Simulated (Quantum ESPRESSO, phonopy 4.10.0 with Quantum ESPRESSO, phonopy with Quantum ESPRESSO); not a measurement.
## WS2, 1 layer: zone-centre modes from displaced atoms

Is this structure of WS2, 1 layer stable at the zone centre?

Method: DFT PBEsol+D3, plane waves, GBRV ultrasoft pseudopotentials (first level), in Quantum ESPRESSO 7.5.

## (1) The starting structure

The cell holds 3 atoms: 1 W and 2 S. Its edges and angles: a = 3.155 Å, b = 3.155 Å, c = 18.140 Å, α = 90.0°, β = 90.0°, γ = 120.0°. Vacuum lies along c.

Coordinates:

```
CELL_PARAMETERS angstrom
1.57750 -2.73231 0.00000
1.57750 2.73231 0.00000
0.00000 0.00000 18.14000
ATOMIC_POSITIONS crystal
W 0.33333 0.66667 0.50000
S 0.66667 0.33333 0.58655
S 0.66667 0.33333 0.41345
```

## (2) Relaxing the cell, Quantum ESPRESSO PBEsol+D3

A level has its own equilibrium cell, which is sought here; levels that aren't relaxed below take the first one's cell. Plane waves with GBRV ultrasoft potentials: the basis doesn't move with the atoms and converges with the cutoff.

relax.py reads:

```python
import os
import numpy as np
from ase.io import read, write
from ase.calculators.espresso import Espresso, EspressoProfile
from ase.constraints import FixSymmetry
from ase.optimize import BFGS
from ase.filters import FrechetCellFilter

def calculator(label):
    return Espresso(profile=EspressoProfile(command='mpirun -n 4 pw.x -nk 4', pseudo_dir=os.path.abspath('pseudo')), directory=label,
                    pseudopotentials={'W': 'W.upf', 'S': 'S.upf'}, kpts=(9, 9, 1),
                    input_data=dict(ecutwfc=54.0, ecutrho=324.0, occupations='smearing', smearing='gaussian', degauss=0.002, conv_thr=1e-10,
                                    mixing_beta=0.7, electron_maxstep=200, tprnfor=True, tstress=True, vdw_corr='dft-d3', dftd3_version=3))

atoms = read('POSCAR')
atoms.set_constraint(FixSymmetry(atoms, symprec=1e-3))
atoms.calc = calculator('relax')
opt = BFGS(FrechetCellFilter(atoms, mask=[1, 1, 0, 0, 0, 1]), trajectory='relax.traj')
if not opt.run(fmax=0.002, steps=80):
    raise RuntimeError('relaxation not converged')
print('cell', atoms.cell.cellpar().round(4), 'volume per atom', round(atoms.get_volume() / len(atoms), 4))
```

POSCAR reads:

```
W  S 
 1.0000000000000000
     1.5774999999999999   -2.7323101489399035    0.0000000000000000
     1.5774999999999999    2.7323101489399035    0.0000000000000000
     0.0000000000000000    0.0000000000000000   18.1400000000000006
 W   S  
   1   2
Direct
  0.3333333333333333  0.6666666666666666  0.5000000000000000
  0.6666666666666666  0.3333333333333334  0.5865490628445424
  0.6666666666666666  0.3333333333333334  0.4134509371554576
```

Started as:

```sh
$ python relax.py
```

Output:

```text
[clock times left out]
Step          Energy          fmax
BFGS:    0    -2820.323710        0.233121
BFGS:    1    -2820.325379        0.173820
BFGS:    2    -2820.327036        0.066639
BFGS:    3    -2820.327172        0.061370
BFGS:    4    -2820.327510        0.006381
BFGS:    5    -2820.327513        0.000757
cell [  3.137   3.137  18.14   90.     90.    120.   ] volume per atom 51.5308
```

It took 2.5 min on 4 MPI ranks of Arm Neoverse V1, shared host.

Relaxation path:

```csv
step,energy less that of the first step (eV),largest force (eV/Å),volume (Å³)
1,0.0000,0.1243,156.37
2,-0.0017,0.0627,156.03
3,-0.0033,0.0666,155.15
4,-0.0035,0.0614,155.04
5,-0.0038,0.0064,154.58
6,-0.0038,0.0007,154.59
```

```
cell as run  before  after  change
      a (Å)   3.155  3.137  -0.6 %
      b (Å)   3.155  3.137  -0.6 %
```

Final coordinates:

```cif
data_structure
_symmetry_space_group_name_H-M 'P 1'
_symmetry_Int_Tables_number 1
_cell_length_a 3.1370
_cell_length_b 3.1370
_cell_length_c 18.1400
_cell_angle_alpha 90.000
_cell_angle_beta 90.000
_cell_angle_gamma 120.000
_cell_volume 154.59
loop_
_atom_site_label
_atom_site_type_symbol
_atom_site_fract_x
_atom_site_fract_y
_atom_site_fract_z
_atom_site_occupancy
W1 W 0.33333 0.66667 0.50000 1
S2 S 0.66667 0.33333 0.58657 1
S3 S 0.66667 0.33333 0.41343 1
```

Worked out from the results:

| Item | Value |
| --- | --- |
| area per atom | 2.841 Å² |

The cutoff is raised for this step, since the stress converges more slowly than the forces and a low one would shrink the cell.

## (3) Displaced cells, Quantum ESPRESSO PBEsol+D3 (own cell)

At the zone centre all cells move alike, so single atoms of the unit cell are moved, by 0.02 Å along the few directions that symmetry leaves unlike. In this tall cell the chosen directions point almost along c, so the in-plane shifts are only some thousandths of an Å and the in-plane and shear modes carry more noise.

forces.py reads:

```python
import os
import numpy as np
from ase.io import read, write
from ase.calculators.espresso import Espresso, EspressoProfile
from glob import glob

def calculator(label):
    return Espresso(profile=EspressoProfile(command='mpirun -n 4 pw.x -nk 4', pseudo_dir=os.path.abspath('pseudo')), directory=label,
                    pseudopotentials={'W': 'W.upf', 'S': 'S.upf'}, kpts=(9, 9, 1),
                    input_data=dict(ecutwfc=40.0, ecutrho=240.0, occupations='smearing', smearing='gaussian', degauss=0.002, conv_thr=1e-10,
                                    mixing_beta=0.7, electron_maxstep=200, tprnfor=True, tstress=False, vdw_corr='dft-d3', dftd3_version=3))

forces = []
for name in sorted(glob('POSCAR-*')):
    atoms = read(name, format='vasp')
    atoms.calc = calculator(name.replace('POSCAR', 'disp'))
    forces.append(atoms.get_forces())
    print(name, 'energy', round(atoms.get_potential_energy(), 6), 'eV  largest force', round(float(abs(forces[-1]).max()), 5), 'eV/A', flush=True)
np.save('forces.npy', np.array(forces))
```

POSCAR reads:

```
W  S 
 1.0000000000000000
     1.5684842215729753   -2.7166943626345126    0.0000000000000000
     1.5684842215729753    2.7166943626345126    0.0000000000000000
     0.0000000000000000    0.0000000000000000   18.1400000000000006
 W   S  
   1   2
Direct
  0.3333333333333333  0.6666666666666666  0.5000000000000000
  0.6666666666666667  0.3333333333333333  0.5865736000000000
  0.6666666666666667  0.3333333333333333  0.4134264000000000
```

displace.py reads:

```python
import phonopy
from phonopy.interface.calculator import read_crystal_structure, write_supercells_with_displacements

cell, info = read_crystal_structure('POSCAR', interface_mode='vasp')
ph = phonopy.Phonopy(cell, supercell_matrix=[1, 1, 1], primitive_matrix='P')
ph.generate_displacements(distance=0.02)
write_supercells_with_displacements('vasp', ph.supercell, ph.supercells_with_displacements)
ph.save('phonopy_disp.yaml')
print(len(ph.supercells_with_displacements), 'displaced supercells of', len(ph.supercell), 'atoms')
```

Started as:

```sh
$ python displace.py
$ python forces.py
```

Output:

```text
POSCAR-001 energy -2820.244399 eV  largest force 0.6681 eV/A
POSCAR-002 energy -2820.247545 eV  largest force 0.35697 eV/A
POSCAR-003 energy -2820.247302 eV  largest force 0.38002 eV/A
```

Elapsed: 88 s, on 4 MPI ranks; 5.8 min of CPU time.

The largest force components lie between 0.36 and 0.67 eV/Å. The forces are taken at 40 Ry, well under the cutoff of the relaxation, so they carry a larger basis error.

## (4) From forces to phonons, Quantum ESPRESSO PBEsol+D3 (own cell)

Forces over shifts give the constants, symmetry fills in the rest, and the drift of the forces is removed so that the acoustic modes vanish at Γ.

phonons.py reads:

```python
import numpy as np
import phonopy

ph = phonopy.load('phonopy_disp.yaml', produce_fc=False, is_nac=False)
f = np.load('forces.npy')
ph.forces = f - f.mean(axis=1, keepdims=True)
ph.produce_force_constants()
ph.symmetrize_force_constants()
ph.run_qpoints([[0, 0, 0]])
print('THz', np.round(ph.qpoints.frequencies[0], 3))
ph.set_irreps([0, 0, 0], degeneracy_tolerance=0.05)
ph.show_irreps()
```

Started as:

```sh
$ python phonons.py
```

Output:

```text
THz [ 0.     0.     0.     8.884  8.884 10.721 10.721 12.487 13.199]

-------------------------------
  Irreducible representations
-------------------------------
q-point: [0. 0. 0.]
Point group: -6m2
Point group at q-point: -6m2

Original rotation matrices:

     1         2         3         4         5         6
 --------  --------  --------  --------  --------  --------
  1  0  0  -1  1  0   0 -1  0   1  0  0  -1  1  0   0 -1  0
  0  1  0  -1  0  0   1 -1  0   0  1  0  -1  0  0   1 -1  0
  0  0  1   0  0 -1   0  0  1   0  0 -1   0  0  1   0  0 -1

     7         8         9        10        11        12
 --------  --------  --------  --------  --------  --------
  0 -1  0   1  0  0  -1  1  0   0 -1  0   1  0  0  -1  1  0
 -1  0  0   1 -1  0   0  1  0  -1  0  0   1 -1  0   0  1  0
  0  0 -1   0  0  1   0  0 -1   0  0  1   0  0 -1   0  0  1

Transformation matrix:

 1.000  0.000  0.000
 0.000  1.000  0.000
 0.000  0.000  1.000

Rotation matrices after transformation matrix:

     E        S3        C3        sgh       C3        S3
 --------  --------  --------  --------  --------  --------
  1  0  0  -1  1  0   0 -1  0   1  0  0  -1  1  0   0 -1  0
  0  1  0  -1  0  0   1 -1  0   0  1  0  -1  0  0   1 -1  0
  0  0  1   0  0 -1   0  0  1   0  0 -1   0  0  1   0  0 -1

    C'2       sgv       C'2       sgv       C'2       sgv
 --------  --------  --------  --------  --------  --------
  0 -1  0   1  0  0  -1  1  0   0 -1  0   1  0  0  -1  1  0
 -1  0  0   1 -1  0   0  1  0  -1  0  0   1 -1  0   0  1  0
  0  0 -1   0  0  1   0  0 -1   0  0  1   0  0 -1   0  0  1

Character table:

  1 (  -0.000): Not found. Try adjusting tolerance value in IRREPS.
    ( 3,   0.0) ( 2, 180.0) ( 0,   0.0) ( 1,   0.0) ( 0,   0.0) ( 2, 180.0)
    ( 1, 180.0) ( 1,   0.0) ( 1, 180.0) ( 1,   0.0) ( 1, 180.0) ( 1,   0.0)

  4 (   8.884): E''
    ( 2,   0.0) ( 1,   0.0) ( 1, 180.0) ( 2, 180.0) ( 1, 180.0) ( 1,   0.0)
    ( 0,   0.0) ( 0,   0.0) ( 0,   0.0) ( 0,   0.0) ( 0,   0.0) ( 0,   0.0)

  6 (  10.721): E'
    ( 2,   0.0) ( 1, 180.0) ( 1, 180.0) ( 2,   0.0) ( 1, 180.0) ( 1, 180.0)
    ( 0,   0.0) ( 0,   0.0) ( 0,   0.0) ( 0,   0.0) ( 0,   0.0) ( 0,   0.0)

  8 (  12.487): A1'
    ( 1,   0.0) ( 1,   0.0) ( 1,   0.0) ( 1,   0.0) ( 1,   0.0) ( 1,   0.0)
    ( 1,   0.0) ( 1,   0.0) ( 1,   0.0) ( 1,   0.0) ( 1,   0.0) ( 1,   0.0)

  9 (  13.199): A2''
    ( 1,   0.0) ( 1, 180.0) ( 1,   0.0) ( 1, 180.0) ( 1,   0.0) ( 1, 180.0)
    ( 1, 180.0) ( 1,   0.0) ( 1, 180.0) ( 1,   0.0) ( 1, 180.0) ( 1,   0.0)
```

Numbers from this step:

- highest optical zone-centre mode (no LO-TO term): 440.3 cm⁻¹
- lowest optical zone-centre mode: 296.3 cm⁻¹

No LO-TO term; unit eigenvectors of the mass-weighted matrix. The modes at Γ (shares of kinetic energy by element, %):

```
mode  frequency (cm⁻¹)  W %  S %
   1               0.0   74   26
   2               0.0   74   26
   3               0.0   74   26
   4             296.3    0  100
   5             296.3    0  100
   6             357.6   26   74
   7             357.6   26   74
   8             416.5    0  100
   9             440.3   26   74
```

Displacements in mode 4 (296.3 cm⁻¹), the largest set to 1:
```
W1   0.00  0.00  0.00
S2   1.00 -0.74  0.00
S3  -1.00  0.74  0.00
```

Displacements in mode 6 (357.6 cm⁻¹), the largest set to 1:
```
W1  -0.35  0.00  0.00
S2   1.00  0.00  0.00
S3   1.00  0.00  0.00
```

The lowest optical mode at Γ lies at 296 cm⁻¹.

## (5) Relaxing the cell, Quantum ESPRESSO LDA

A level has its own equilibrium cell, which is sought here; levels that aren't relaxed below take the first one's cell. Plane waves with JTH PAW potentials: the basis doesn't move with the atoms and converges with the cutoff.

The potential files change with the level, under the same file names as before.

This step: DFT LDA, scalar-relativistic, plane waves, JTH PAW pseudopotentials (Quantum ESPRESSO 7.5).

Changes to relax.py since step 2:

```diff
@@ -11,4 +11,4 @@
                     pseudopotentials={'W': 'W.upf', 'S': 'S.upf'}, kpts=(9, 9, 1),
-                    input_data=dict(ecutwfc=54.0, ecutrho=324.0, occupations='smearing', smearing='gaussian', degauss=0.002, conv_thr=1e-10,
-                                    mixing_beta=0.7, electron_maxstep=200, tprnfor=True, tstress=True, vdw_corr='dft-d3', dftd3_version=3))
+                    input_data=dict(ecutwfc=54.0, ecutrho=270.0, occupations='smearing', smearing='gaussian', degauss=0.002, conv_thr=1e-10,
+                                    mixing_beta=0.7, electron_maxstep=200, tprnfor=True, tstress=True))
```

POSCAR is that of step 3.

Started as:

```sh
$ python relax.py
```

Output:

```text
[clock times left out]
Step          Energy          fmax
BFGS:    0   -11827.857202        0.295951
BFGS:    1   -11827.860499        0.184540
BFGS:    2   -11827.862672        0.013343
BFGS:    3   -11827.862679        0.010720
BFGS:    4   -11827.862692        0.006673
BFGS:    5   -11827.862694        0.001973
cell [  3.126   3.126  18.14   90.     90.    120.   ] volume per atom 51.1705
```

Elapsed: 75 s, on 4 MPI ranks.

Step by step:

```csv
step,energy less that of the first step (eV),largest force (eV/Å),volume (Å³)
1,0.0000,0.2960,154.59
2,-0.0033,0.1845,154.25
3,-0.0055,0.0133,153.64
4,-0.0055,0.0088,153.63
5,-0.0055,0.0022,153.55
6,-0.0055,0.0020,153.51
```

| cell as run | before | after | change |
| --- | --- | --- | --- |
| a (Å) | 3.137 | 3.126 | -0.4 % |
| b (Å) | 3.137 | 3.126 | -0.4 % |

The atoms that moved most (Å, along periodic axes as changes of fractional coordinates times the final cell, across vacuum about the mean position):

```csv
atom,dx,dy,dz,length
S2,0.000,0.000,-0.010,0.010
S3,0.000,0.000,0.010,0.010
```

Final coordinates:

```
W S
1.0
     1.56299   -2.70718    0.00000
     1.56299    2.70718    0.00000
     0.00000    0.00000   18.14000
W S
1 2
Direct
  0.33333 0.66667 0.50000
  0.66667 0.33333 0.58601
  0.66667 0.33333 0.41399
```

Worked out from the results:

```
area per atom : 2.821 Å²
```

The cutoff is raised for this step, since the stress converges more slowly than the forces and a low one would shrink the cell.

## (6) Displaced cells, Quantum ESPRESSO LDA (own cell)

In this tall cell the chosen directions point almost along c, so the in-plane shifts are only some thousandths of an Å and the in-plane and shear modes carry more noise.

Changes to forces.py since step 3:

```diff
@@ -9,4 +9,4 @@
                     pseudopotentials={'W': 'W.upf', 'S': 'S.upf'}, kpts=(9, 9, 1),
-                    input_data=dict(ecutwfc=40.0, ecutrho=240.0, occupations='smearing', smearing='gaussian', degauss=0.002, conv_thr=1e-10,
-                                    mixing_beta=0.7, electron_maxstep=200, tprnfor=True, tstress=False, vdw_corr='dft-d3', dftd3_version=3))
+                    input_data=dict(ecutwfc=40.0, ecutrho=200.0, occupations='smearing', smearing='gaussian', degauss=0.002, conv_thr=1e-10,
+                                    mixing_beta=0.7, electron_maxstep=200, tprnfor=True, tstress=False))
```

POSCAR reads:

```
W  S 
 1.0000000000000000
     1.5629912874749263   -2.7071803216940653    0.0000000000000000
     1.5629912874749259    2.7071803216940649    0.0000000000000000
     0.0000000000000000    0.0000000000000000   18.1400000000000006
 W   S  
   1   2
Direct
  0.3333333333333333  0.6666666666666666  0.5000000000000000
  0.6666666666666666  0.3333333333333333  0.5860085000000000
  0.6666666666666666  0.3333333333333333  0.4139915000000000
```

displace.py is that of step 3.

Started as:

```sh
$ python displace.py
$ python forces.py
```

Output:

```text
POSCAR-001 energy -11827.830071 eV  largest force 0.6764 eV/A
POSCAR-002 energy -11827.833244 eV  largest force 0.36311 eV/A
POSCAR-003 energy -11827.83297 eV  largest force 0.38766 eV/A
```

Run time: 62 s. Hardware: 4 MPI ranks.

The largest force components lie between 0.36 and 0.68 eV/Å. The forces are taken at 40 Ry, well under the cutoff of the relaxation, so they carry a larger basis error.

[end of part 1 of 2]

[Host names and launcher messages were left out of these logs when they were recorded.]

[Logs are printed without paths, hosts, clocks, repeated set-up lines and the standing remarks that a program may print on its own settings, such as how far it seeks lower states.]

[Hosts, paths, dates, database ids (printed as entryN), source tags and the programs' standing remarks are cut or masked in the printed files.]
